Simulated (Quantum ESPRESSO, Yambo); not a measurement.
Two runs on AlN (honeycomb monolayer).

The cell holds 2 atoms: 1 Al and 1 N. Cell: a = 3.127 Å, b = 3.127 Å, c = 14.000 Å, α = 90.0°, β = 90.0°, γ = 120.0°. Vacuum lies along c.

```
Al N
1.0
     3.12737    0.00000    0.00000
    -1.56368    2.70838    0.00000
     0.00000    0.00000   14.00000
Al N
1 1
Direct
  0.33333 0.66667 0.50000
  0.66667 0.33333 0.50000
```

The structure was relaxed with PBE. The runs that relaxed it are not among those shown.

The first (Yambo, G0W0 on PBE, norm-conserving files, 9×9×1 mesh, 59 bands, screening to 108.8 eV, Godby-Needs plasmon pole) moved the gap on the mesh from 2.91 eV to 5.04 eV.

**Question.** What gap does the second give (Yambo, evGW0 on PBE, norm-conserving files, 9×9×1 mesh, 59 bands, screening to 108.8 eV, Godby-Needs plasmon pole, carried to self-consistency)?

5.28 eV, that is +0.24 eV from the first. Updating the levels in G widens the gap a little.

Wall times in the study that this comes from, which may hold more runs than are used here (PBE, AlN, 2 atoms, cutoff 72 Ry), all on 4 MPI ranks of Arm Neoverse V1, shared host:

| program | run | k-mesh | bands | wall time |
| --- | --- | --- | --- | --- |
| Quantum ESPRESSO's pw.x | SCF | 12×12×1 | – | 7.7 s |
| Quantum ESPRESSO's pw.x | states at fixed density | 9×9×1 | 59 | 10 s |

Each time is that of one step. Some steps read the files of earlier runs, which need not all be listed here.

[Paths, hosts, dates, memory and timing lines, banners, echoed tables and standing remarks are left out of the program output.]

[Logs are printed without paths, hosts, clocks, repeated set-up lines and the standing remarks that a program may print on its own settings, such as how far it seeks lower states.]

[Runs of the session that timed out or met a known fault of the program may be left out.]

[Hosts, paths, dates, database ids (printed as entryN), source tags and the programs' standing remarks are cut or masked in the printed files.]

[This study's Quantum ESPRESSO runs used version 7.5.]
